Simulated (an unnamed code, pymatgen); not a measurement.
## Powder pattern of Si2Pb

```cif
data_sample
_cell_length_a 3.45825
_cell_length_b 20.45822
_cell_length_c 3.64506
_cell_angle_alpha 90.0000
_cell_angle_beta 90.0000
_cell_angle_gamma 90.0000
_space_group_name_H-M_alt 'Cmcm'
_space_group_IT_number 63
loop_
_space_group_symop_operation_xyz
  'x,y,z'
  '-x,-y,-z'
  '-x,-y,z+1/2'
  'x,y,-z+1/2'
  'x,-y,-z'
  '-x,y,z'
  '-x,y,-z+1/2'
  'x,-y,z+1/2'
  'x+1/2,y+1/2,z'
  '-x+1/2,-y+1/2,-z'
  '-x+1/2,-y+1/2,z+1/2'
  'x+1/2,y+1/2,-z+1/2'
  'x+1/2,-y+1/2,-z'
  '-x+1/2,y+1/2,z'
  '-x+1/2,y+1/2,-z+1/2'
  'x+1/2,-y+1/2,z+1/2'
loop_
_atom_site_label
_atom_site_type_symbol
_atom_site_fract_x
_atom_site_fract_y
_atom_site_fract_z
_atom_site_occupancy
  Pb1 Pb 0.000000 0.87792 0.750000 1
  Si1 Si 0.000000 0.53606 0.750000 1
  Si2 Si 0.500000 0.74695 0.750000 1
```

The structure is made up (other elements in a known structure type) and was relaxed with DFT (PBEsol) in that symmetry; it need not be stable.

Q: Which lines appear with Cu Kα (mean) X-rays, λ = 1.54184 Å between 5° and 55°, and how strong are they (lines of intensity 0.5 or more; isotropic B of 0.45 Å² (Pb) and 0.9 Å² (Si))?

```csv
2θ (°),d (Å),I,hkl
17.339,5.1146,82.8,040
25.950,3.4336,100.0,021
26.133,3.4099,38.4,110
26.135,3.4097,2.9,060
28.949,3.0843,54.4,130
33.941,2.6412,38.6,150
35.091,2.5573,31.7,080
36.069,2.4901,34.2,111
36.070,2.4901,64.5,061
38.225,2.3545,78.4,131
40.408,2.2322,12.8,170
42.256,2.1388,26.9,151
43.216,2.0935,1.9,081
47.779,1.9036,12.6,171
47.889,1.8995,17.6,190
50.048,1.8225,15.2,002
51.205,1.7840,13.3,0 10 1
52.955,1.7291,12.8,200
53.365,1.7168,9.9,042
53.769,1.7049,7.2,0 12 0
54.471,1.6845,9.6,191
```

The strongest lines are 021 at 25.95°, 040 at 17.34° and 131 at 38.23°. These are simulated lines (pymatgen; kinematic powder X-ray diffraction, neutral independent atoms without anomalous dispersion, Lorentz-polarisation factor of an unpolarised beam without monochromator).

Intensity goes as |F|² × multiplicity × Lorentz-polarisation factor, with F = Σ f exp(−B s²) × Σ exp 2πi(hx + ky + lz) over the elements, s = sin θ/λ (f in electrons):

| hkl | s (Å⁻¹) | Pb: f·T × phase sum | Si: f·T × phase sum | abs F | m | LP | I |
| --- | --- | --- | --- | --- | --- | --- | --- |
| 021 | 0.146 | 73.31 × (-4.00) | 10.68 × (1.90) | 272.7 | 4 | 36.8 | 100.0 |
| 130 | 0.162 | 71.81 × (-2.67) | 10.24 × (-3.34) | 225.8 | 4 | 29.2 | 54.4 |
| 131 | 0.212 | 67.18 × (-2.98) | 9.08 × (-6.51) | 259.3 | 8 | 16.0 | 78.4 |

For 021, |F| is 72 % of what all atoms in phase would give; for 130 it is 61 %.

Q: Which lines appear with neutrons of λ = 2.52 Å between 5° and 100°, and how strong are they (lines of intensity 1 or more; no thermal factor)?

```
2θ (°)   d (Å)      I     hkl
28.524  5.1146    3.9     040
43.057  3.4336   28.1     021
43.371  3.4099    4.0     110
43.374  3.4097    4.6     060
48.224  3.0843   39.8     130
50.235  2.9684    2.0     041
56.986  2.6412   23.6     150
59.038  2.5573   23.3     080
60.795  2.4901    6.3     111
60.797  2.4901   55.8     061
64.707  2.3545  100.0     131
68.730  2.2322    6.7     170
72.190  2.1388   18.6     151
74.009  2.0935    5.0     081
76.033  2.0458    2.7  0 10 0
83.108  1.8995   20.4     190
87.474  1.8225   29.0     002
89.864  1.7840    5.0  0 10 1
93.554  1.7291   27.5     200
94.434  1.7168    1.3     042
95.304  1.7049    6.9  0 12 0
96.833  1.6845    8.9     191
```

The strongest lines are 131 at 64.71°, 061 at 60.80° and 130 at 48.22°. These are simulated lines (pymatgen; kinematic powder neutron diffraction, constant wavelength, bound coherent scattering lengths of natural elements, Lorentz factor 1/(sin² θ cos θ), nuclear scattering alone).

Scattering powers: Pb Z = 82, b = 9.405 fm and Si Z = 14, b = 4.1491 fm.

What the underlying runs cost (Si2Pb), all on 4 threads of Arm Neoverse V2, shared host:

| program | run | level | atoms | k-mesh | cutoff | wall time |
| --- | --- | --- | --- | --- | --- | --- |
| pymatgen | X-ray powder pattern | – | – | – | – | 1.3 s |
| pymatgen | neutron powder pattern | – | – | – | – | 1.3 s |
| unnamed code | cell relaxation | PBEsol | 6 | 7×7×7 | 420 eV | 63 s |

[Logs are printed without paths, hosts, clocks, repeated set-up lines and the standing remarks that a program may print on its own settings, such as how far it seeks lower states.]

[A formula made up here can match a known compound.]
